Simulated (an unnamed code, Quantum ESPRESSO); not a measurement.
# The work function of Ni(110), 7 layers, level by level, part 2 of 7

Wanted: work functions and the surface dipole of Ni(110), 7 layers at several levels, with their cost.

Quantum ESPRESSO 7.5; plane-wave DFT, PBE, GBRV ultrasoft pseudopotentials; geometry and cross-check by the unnamed code with PAW datasets.

So far. Step 2 (Geometry from the unnamed code): The relaxation lowers the energy by 11 meV an atom. Held were the atoms numbered 3, 4 and 5; the forces quoted are those on the free ones.

**3. Self-consistent run**

One self-consistent run gives the Fermi level and the density from which pp.x builds the potential.

Level of this step: plane-wave DFT, PBE, GBRV ultrasoft pseudopotentials (Quantum ESPRESSO 7.5).

The input, scf.in:

```
&control
  prefix = 'scf'
  outdir = './out'
  pseudo_dir = './pseudo'
  calculation = 'scf'
  tprnfor = .true.
/
&system
  ibrav = 0
  nat = 7
  ntyp = 1
  ecutwfc = 40
  ecutrho = 200
  occupations = 'smearing'
  smearing = 'mv'
  degauss = 0.02
  nspin = 2
  starting_magnetization(1) = 0.12
/
&electrons
  conv_thr = 1e-07
  mixing_beta = 0.4
  electron_maxstep = 120
  mixing_mode = 'local-TF'
/
ATOMIC_SPECIES
  Ni  58.6934  ni_pbe_v1.4.uspp.F.UPF
CELL_PARAMETERS angstrom
  3.52000000000000 0.00000000000000 0.00000000000000
  0.00000000000000 2.48901586980000 0.00000000000000
  0.00000000000000 0.00000000000000 23.46704760930000
ATOMIC_POSITIONS crystal
  Ni  -0.000000000000 0.000000000000 0.344523312155
  Ni  0.500000000000 0.500000000000 0.392103474823
  Ni  0.000000000000 0.000000000000 0.446967852300
  Ni  0.500000000000 0.500000000000 0.500000000000
  Ni  0.000000000000 0.000000000000 0.553032147700
  Ni  0.500000000000 0.500000000000 0.607896530747
  Ni  0.000000000000 -0.000000000000 0.655476670589
K_POINTS automatic
  8 12 1 0 0 0
```

Launch:

```
$ OMP_NUM_THREADS=1 mpirun -n 8 pw.x -nk 4 -in scf.in > scf.out
```

What it wrote:

```text
Program PWSCF v.7.5 starts
[citation notice left out]

     Parallel version (MPI & OpenMP), running on       8 processor cores
     Number of MPI processes:                 8
     Threads/MPI process:                     1

     MPI processes distributed on     1 nodes
[...]
Current dimensions of program PWSCF are:
     Max number of different atomic species (ntypx) = 10
     Max number of k-points (npk) =  40000
     Max angular momentum in pseudopotentials (lmaxx) =  4
     Message from routine setup:
     using ibrav=0 with symmetry is DISCOURAGED, use correct ibrav instead

     K-points division:     npool     =       4
     R & G space division:  proc/nbgrp/npool/nimage =       2
     Subspace diagonalization in iterative solution of the eigenvalue problem:
     a serial algorithm will be used

     Parallelization info
     --------------------
     sticks:   dense  smooth     PW     G-vecs:    dense   smooth      PW
     Min         246     204     66                33118    23795    4277
     Max         247     205     67                33141    23796    4280
     Sum         493     409    133                66259    47591    8557

     Using Slab Decomposition

     bravais-lattice index     =            0
     lattice parameter (alat)  =       6.6518  a.u.
     unit-cell volume          =    1387.4757 (a.u.)^3
     number of atoms/cell      =            7
     number of atomic types    =            1
     number of electrons       =       126.00
     number of Kohn-Sham states=           76
     kinetic-energy cutoff     =      40.0000  Ry
     charge density cutoff     =     200.0000  Ry
     scf convergence threshold =      1.0E-07
     mixing beta               =       0.4000
     number of iterations used =            8  local-TF  mixing
     Exchange-correlation=  SLA  PW   PBX  PBC
                           (   1   4   3   4   0   0   0)

     celldm(1)=   6.651836  celldm(2)=   0.000000  celldm(3)=   0.000000
     celldm(4)=   0.000000  celldm(5)=   0.000000  celldm(6)=   0.000000

     crystal axes: (cart. coord. in units of alat)
               a(1) = (   1.000000   0.000000   0.000000 )
               a(2) = (   0.000000   0.707107   0.000000 )
               a(3) = (   0.000000   0.000000   6.666775 )

     reciprocal axes: (cart. coord. in units 2 pi/alat)
               b(1) = (  1.000000  0.000000  0.000000 )
               b(2) = (  0.000000  1.414214  0.000000 )
               b(3) = (  0.000000  0.000000  0.149998 )

     PseudoPot. # 1 for Ni read from file:
     ./pseudo/ni_pbe_v1.4.uspp.F.UPF
     Pseudo is Ultrasoft + core correction, Zval = 18.0
     Generated by new atomic code, or converted to UPF format
     Using radial grid of  865 points,  6 beta functions with:
                l(1) =   0
                l(2) =   0
                l(3) =   1
                l(4) =   1
                l(5) =   2
                l(6) =   2
     Q(r) pseudized with 10 coefficients,  rinner =    0.980   0.980   0.980
                                                       0.980   0.980

     atomic species   valence    mass     pseudopotential
     Ni               18.00    58.69340     Ni( 1.00)

     Starting magnetic structure
     atomic species   magnetization
     Ni              0.120

      8 Sym. Ops., with inversion, found

   Cartesian axes

     site n.     atom                  positions (alat units)
         1        Ni     tau(   1) = (   0.0000000   0.0000000   2.2968594  )
         2        Ni     tau(   2) = (   0.5000000   0.3535534   2.6140656  )
         3        Ni     tau(   3) = (   0.0000000   0.0000000   2.9798341  )
         4        Ni     tau(   4) = (   0.5000000   0.3535534   3.3333874  )
         5        Ni     tau(   5) = (   0.0000000   0.0000000   3.6869408  )
         6        Ni     tau(   6) = (   0.5000000   0.3535534   4.0527093  )
         7        Ni     tau(   7) = (   0.0000000   0.0000000   4.3699154  )

     number of k points=    35  Marzari-Vanderbilt smearing, width (Ry)=  0.0200
                       cart. coord. in units 2pi/alat
        k(    1) = (   0.0000000   0.0000000   0.0000000), wk =   0.0104167
        k(    2) = (   0.0000000   0.1178511   0.0000000), wk =   0.0208333
        k(    3) = (   0.0000000   0.2357023   0.0000000), wk =   0.0208333
        k(    4) = (   0.0000000   0.3535534   0.0000000), wk =   0.0208333
        k(    5) = (   0.0000000   0.4714045   0.0000000), wk =   0.0208333
        k(    6) = (   0.0000000   0.5892557   0.0000000), wk =   0.0208333
        k(    7) = (   0.0000000  -0.7071068   0.0000000), wk =   0.0104167
        k(    8) = (   0.1250000   0.0000000   0.0000000), wk =   0.0208333
        k(    9) = (   0.1250000   0.1178511   0.0000000), wk =   0.0416667
        k(   10) = (   0.1250000   0.2357023   0.0000000), wk =   0.0416667
[...]
k(   35) = (  -0.5000000  -0.7071068   0.0000000), wk =   0.0104167

     Dense  grid:    66259 G-vectors     FFT dimensions: (  30,  24, 200)

     Smooth grid:    47591 G-vectors     FFT dimensions: (  27,  20, 180)

     Check: negative core charge=   -0.000015
     Generating pointlists ...
     new r_m :   0.2817 (alat units)  1.8740 (a.u.) for type    1

     Initial potential from superposition of free atoms

     starting charge     112.0000, renormalised to     126.0000

     negative rho (up, down):  1.966E-03 1.545E-03
     Starting wfcs are   91 randomized atomic wfcs

     Self-consistent Calculation

     iteration #  1     ecut=    40.00 Ry     beta= 0.40
     Davidson diagonalization with overlap
     ethr =  1.00E-02,  avg # of iterations = 10.4

     negative rho (up, down):  3.467E-01 3.529E-01

     total energy              =   -2328.45275902 Ry
     estimated scf accuracy    <    2035.99270832 Ry

     total magnetization       =     1.08 Bohr mag/cell
     absolute magnetization    =     1.14 Bohr mag/cell

     iteration #  2     ecut=    40.00 Ry     beta= 0.40
[...]
negative rho (up, down):  1.681E-01 1.712E-01

[...]
total energy              =   -2401.76487352 Ry
     estimated scf accuracy    <      22.39799296 Ry

     total magnetization       =     8.09 Bohr mag/cell
[...]
negative rho (up, down):  4.264E-04 5.490E-04

[...]
total energy              =   -2402.75800808 Ry
     estimated scf accuracy    <       0.00000055 Ry

     total magnetization       =     5.04 Bohr mag/cell
     absolute magnetization    =     5.77 Bohr mag/cell

     iteration # 25     ecut=    40.00 Ry     beta= 0.40
[...]
negative rho (up, down):  4.014E-04 5.221E-04

[...]
total energy              =   -2402.75800822 Ry
     estimated scf accuracy    <       0.00000020 Ry

     total magnetization       =     5.04 Bohr mag/cell
     absolute magnetization    =     5.77 Bohr mag/cell

     iteration # 26     ecut=    40.00 Ry     beta= 0.40
[...]
negative rho (up, down):  4.004E-04 5.224E-04

     Magnetic moment per site  (integrated on atomic sphere of radius R)
     atom   1 (R=0.282)  charge= 16.4387  magn=  0.8231
     atom   2 (R=0.282)  charge= 16.4913  magn=  0.7559
     atom   3 (R=0.282)  charge= 16.5058  magn=  0.7303
     atom   4 (R=0.282)  charge= 16.4979  magn=  0.7149
     atom   5 (R=0.282)  charge= 16.5058  magn=  0.7303
     atom   6 (R=0.282)  charge= 16.4913  magn=  0.7559
     atom   7 (R=0.282)  charge= 16.4387  magn=  0.8231

[...]
End of self-consistent calculation

 ------ SPIN UP ------------

          k = 0.0000 0.0000 0.0000 (  5957 PWs)   bands (ev):

   -99.9987 -99.9974 -99.9688 -99.9605 -99.9087 -99.6828 -99.6828 -60.4659
   -60.4617 -60.4438 -60.3930 -60.3598 -60.3533 -60.3523 -60.2997 -60.2972
   -60.2915 -60.2711 -60.2488 -60.2339 -60.2259 -60.2248 -60.1264 -60.1264
   -60.0611 -60.0611 -59.9557 -59.9550  -4.8754  -3.6985  -1.9736  -0.7186
    -0.4348  -0.2963  -0.2766   0.1604   0.3104   0.7037   0.7655   0.8946
     1.0952   1.1226   1.2478   1.3869   1.4048   1.5581   1.5654   1.5776
     1.6140   1.9250   2.0635   2.1432   2.2068   2.3029   2.3424   2.4086
     2.4179   2.4573   2.5759   2.7735   2.8557   2.9036   2.9873   3.0869
     3.1445   3.2589   3.4548   4.9464   7.0004   7.0462   7.8324   8.6836
     8.8166   8.8780  10.7192  10.7832

          k = 0.0000 0.1179 0.0000 (  5939 PWs)   bands (ev):

   -99.9977 -99.9965 -99.9680 -99.9600 -99.9082 -99.6821 -99.6821 -60.4632
   -60.4594 -60.4444 -60.3937 -60.3601 -60.3576 -60.3575 -60.3028 -60.2978
   -60.2971 -60.2722 -60.2538 -60.2409 -60.2266 -60.2253 -60.1334 -60.1334
   -60.0612 -60.0612 -59.9549 -59.9542  -4.6962  -3.5292  -1.8309  -0.6288
    -0.3581  -0.2345  -0.1731   0.2790   0.3757   0.6528   0.6543   0.7846
     1.0098   1.0306   1.1265   1.3722   1.4440   1.4888   1.5554   1.6664
     1.6746   1.9511   2.1078   2.1151   2.1511   2.2983   2.3146   2.4402
     2.4588   2.5378   2.6015   2.7295   2.8653   2.9153   2.9645   3.0227
     3.1211   3.2292   3.5409   5.0899   7.2006   7.4231   7.9994   8.8546
     8.9809   9.1684  10.8897  10.9538

          k = 0.0000 0.2357 0.0000 (  5911 PWs)   bands (ev):

   -99.9948 -99.9938 -99.9660 -99.9585 -99.9069 -99.6802 -99.6802 -60.4559
   -60.4530 -60.4471 -60.4005 -60.3778 -60.3676 -60.3511 -60.3145 -60.3141
   -60.2972 -60.2804 -60.2634 -60.2558 -60.2321 -60.2248 -60.1521 -60.1518
   -60.0616 -60.0616 -59.9527 -59.9522  -4.1718  -3.0430  -1.4587  -0.3931
    -0.2389  -0.0612   0.0778   0.3977   0.4040   0.5333   0.5406   0.7356
     0.7569   0.8933   1.0876   1.2039   1.3918   1.5155   1.6165   1.7640
     1.8114   1.8531   1.8972   2.1535   2.2191   2.3472   2.3634   2.5439
     2.5520   2.6160   2.6466   2.6766   2.8247   2.8685   2.8855   3.0084
     3.1744   3.2618   3.7948   5.5145   7.6483   8.4797   8.4975   9.3561
     9.4646   9.9782  11.3839  11.4400

          k = 0.0000 0.3536 0.0000 (  5891 PWs)   bands (ev):

   -99.9909 -99.9902 -99.9633 -99.9564 -99.9051 -99.6777 -99.6777 -60.4540
   -60.4458 -60.4440 -60.4202 -60.3999 -60.3705 -60.3409 -60.3367 -60.3343
   -60.3050 -60.2977 -60.2708 -60.2651 -60.2415 -60.2259 -60.1757 -60.1746
   -60.0624 -60.0624 -59.9497 -59.9494  -3.3453  -2.3175  -1.0547  -0.2528
    -0.1118   0.1067   0.1743   0.2471   0.2755   0.3330   0.4231   0.6298
     0.7667   0.9195   1.1892   1.2663   1.5030   1.6012   1.6193   1.7454
     1.8013   1.9021   2.1190   2.2014   2.2994   2.3645   2.4975   2.5062
     2.6693   2.6728   2.7422   2.8176   2.8300   2.8481   3.0254   3.0716
     3.2092   3.2561   4.2349   6.1854   8.3319   9.3128   9.9065  10.1367
    10.2191  11.1871  11.3106  11.9260

          k = 0.0000 0.4714 0.0000 (  5936 PWs)   bands (ev):

   -99.9869 -99.9865 -99.9607 -99.9545 -99.9034 -99.6751 -99.6751 -60.4666
   -60.4447 -60.4355 -60.4347 -60.4190 -60.3686 -60.3624 -60.3535 -60.3333
   -60.3279 -60.2987 -60.2776 -60.2731 -60.2539 -60.2294 -60.1957 -60.1924
   -60.0632 -60.0632 -59.9470 -59.9466  -2.3089  -1.5298  -0.8662  -0.3817
    -0.1461  -0.0037   0.0305   0.1537   0.3484   0.3797   0.3910   0.4469
     0.6472   0.9553   1.0549   1.1915   1.5060   1.6826   1.8264   2.0952
     2.1206   2.1746   2.3651   2.4151   2.5295   2.5317   2.6428   2.6765
     2.7537   2.8818   2.9154   2.9834   3.0169   3.0252   3.0650   3.1542
     3.1884   3.2617   4.9080   6.9807   8.7437   8.8001  10.0492  10.2798
    10.9458  11.4030  11.5830  12.1337

          k = 0.0000 0.5893 0.0000 (  5950 PWs)   bands (ev):

   -99.9840 -99.9838 -99.9587 -99.9531 -99.9021 -99.6732 -99.6732 -60.4794
   -60.4636 -60.4311 -60.4277 -60.4275 -60.3821 -60.3694 -60.3662 -60.3506
   -60.3138 -60.2997 -60.2848 -60.2818 -60.2677 -60.2335 -60.2068 -60.2006
   -60.0638 -60.0637 -59.9450 -59.9446  -1.2437  -0.9551  -0.8566  -0.5188
    -0.3150  -0.1717  -0.0330  -0.0254   0.2261   0.3381   0.4601   0.4839
     0.7295   0.7851   0.9827   1.2394   1.3322   1.6876   2.0842   2.2032
     2.3125   2.3183   2.4379   2.6257   2.6864   2.7609   2.8314   2.9351
     2.9784   2.9985   3.0094   3.0258   3.1133   3.2080   3.2589   3.6751
     3.7349   4.1498   5.8174   6.5183   7.0856   7.2213   9.6645   9.9313
    12.0619  12.2775  13.0406  13.4798

[...]
the Fermi energy is     3.8201 ev

!    total energy              =   -2402.75800827 Ry
     estimated scf accuracy    <       0.00000003 Ry
     smearing contrib. (-TS)   =      -0.00206554 Ry
     internal energy E=F+TS    =   -2402.75594273 Ry

     The total energy is F=E-TS. E is the sum of the following terms:
     one-electron contribution =  -20312.68428323 Ry
     hartree contribution      =   10172.93124349 Ry
     xc contribution           =    -248.74900417 Ry
     ewald contribution        =    7985.74610117 Ry

     total magnetization       =     5.04 Bohr mag/cell
     absolute magnetization    =     5.77 Bohr mag/cell

     convergence has been achieved in  26 iterations

     negative rho (up, down):  4.004E-04 5.224E-04

     Forces acting on atoms (cartesian axes, Ry/au):

     atom    1 type  1   force =     0.00000000    0.00000000    0.00047572
     atom    2 type  1   force =     0.00000000    0.00000000    0.00058757
     atom    3 type  1   force =     0.00000000    0.00000000    0.00475344
     atom    4 type  1   force =     0.00000000    0.00000000    0.00000000
     atom    5 type  1   force =     0.00000000    0.00000000   -0.00475344
     atom    6 type  1   force =     0.00000000    0.00000000   -0.00058757
     atom    7 type  1   force =     0.00000000    0.00000000   -0.00047572

     Total force =     0.006807     Total SCF correction =     0.001516
     SCF correction compared to forces is large: reduce conv_thr to get better values

[...]
=------------------------------------------------------------------------------=
   JOB DONE.
=------------------------------------------------------------------------------=
```

Read from the output:

```
free energy            : -32691.1881 eV
Fermi energy           : 3.820 eV
magnetization          : 5.04 μB
absolute magnetization : 5.77 μB
site moments           : 0.8231, 0.7559, 0.7303, 0.7149, 0.7303, 0.7559, 0.8231 μB
```

The run needed 26 iterations to bring the estimated error under 1e-07 Ry; the largest force on any atom, held or free, is 0.12 eV/Å. The cell keeps a moment of 5.0 μB.

**4. Potential by pp.x**

The vacuum level is read from the electrostatic potential (plot_num = 11), averaged over planes.

The input, pot.in:

```
&inputpp
  prefix = 'scf'
  outdir = './out'
  filplot = 'pot.dat'
  plot_num = 11
/
```

Launch:

```
$ OMP_NUM_THREADS=1 mpirun -n 8 pp.x -in pot.in > pot.out
```

What it wrote:

```text
[banner, memory and clock lines left out]
Program POST-PROC v.7.5 starts

          URL

     ./out/scf.save/

     IMPORTANT: XC functional enforced from input :
     Exchange-correlation= PBE
                           (   1   4   3   4   0   0   0)
     Any further DFT definition will be discarded
     Please, verify this is what you really want

     Check: negative core charge=   -0.000015

     negative rho (up, down):  4.004E-04 5.224E-04

     Calling punch_plot, plot_num =  11
     Writing data to file  pot.dat
     Message from routine chdens:
     namelist plot not found or invalid, exiting
```

This step gave:

| Item | Value |
| --- | --- |
| work function of the upper face | 4.549 eV |
| slope of the potential above | 2.81e-4 eV/Å |
| upper vacuum line continued to the top atoms, over the Fermi level | 4.548 eV |
| work function of the lower face | 4.549 eV |
| slope of the potential below | -2.39e-4 eV/Å |
| lower vacuum line continued to the bottom atoms, over the Fermi level | 4.548 eV |

The potential energy, planar mean oscillates, so the rows of the table below give means over windows of 1.17 Å about each position, cut where the curve ends. Its maxima inside the range that stand out by 2 % of the span (Å: eV): 8.7: -9.29, 9.9: -6.02, 11.1: -6.81, 12.3: -6.81, 13.6: -6.02, 14.8: -9.29. Its minima: 8.1: -14.9, 9.2: -15.3, 10.4: -14.9, 11.7: -15.0, 13.0: -14.9, 14.3: -15.3, 15.4: -14.9.

Electrostatic potential energy of an electron; zero at the Fermi level. Table of potential energy, planar mean by z; means over each step:

```
z (Å)  potential energy, planar mean (eV)
 0.58                                4.55
 1.75                                4.55
 2.92                                4.55
 4.09                                4.55
 5.26                                4.52
 6.43                                3.95
 7.60                               -5.68
 8.77                               -12.4
 9.95                               -10.2
11.11                               -10.7
12.29                               -10.8
13.45                               -10.3
14.62                               -12.3
15.79                               -6.62
16.96                                3.84
18.13                                4.51
19.30                                4.55
20.48                                4.55
21.64                                4.55
22.81                                4.55
```

Electrostatic potential energy in the ca plane at fractional y = 0.000, with atoms of Ni within 0.2 Å of it. With pseudopotentials it is smooth inside the atoms' cores, unlike the true potential.

Values in eV, 5 rows by 16 columns, each cell a mean:
```
  5   4   2 -32 -35  -9 -56  -4 -40 -28 -14 -52  -1   4   5   5
  5   5   4   1  -1   0  -1   0   0   0   0   0   3   4   5   5
  5   5   4   4   1   0   2   0   2   1   0   3   4   5   5   5
  5   4   4  -4  -5  -1  -8   0  -5  -4  -1  -7   2   4   5   5
  5   4   2 -47 -52 -15 -80  -7 -57 -42 -21 -75  -3   4   5   5
```
Columns run along c (16.0 Å, from fractional 0.19 to 0.87 of the cell; values clipped at the 3rd and 97th percentile), rows up along a (3.5 Å). Atoms in or near the plane, at fractional coordinates: Ni at (0.34, 0.00), Ni at (0.45, 0.00), Ni at (0.55, 0.00), Ni at (0.66, 0.00).

The vacuum is flat to 0.3 meV/Å, so its level is well defined. Inside the slab the curve depends on the local part of the pseudopotentials; only the vacuum level has a meaning of its own.

(Continued in part 3 of 7.)

[Logs are printed without paths, hosts, clocks, repeated set-up lines and the standing remarks that a program may print on its own settings, such as how far it seeks lower states.]

[Hosts, paths, dates, database ids (printed as entryN), source tags and the programs' standing remarks are cut or masked in the printed files.]

[Maps of the electrostatic potential energy from the unnamed code leave out the sawtooth potential of an applied field or a dipole correction, so their vacuum need not be flat; planar profiles and work functions include it.]
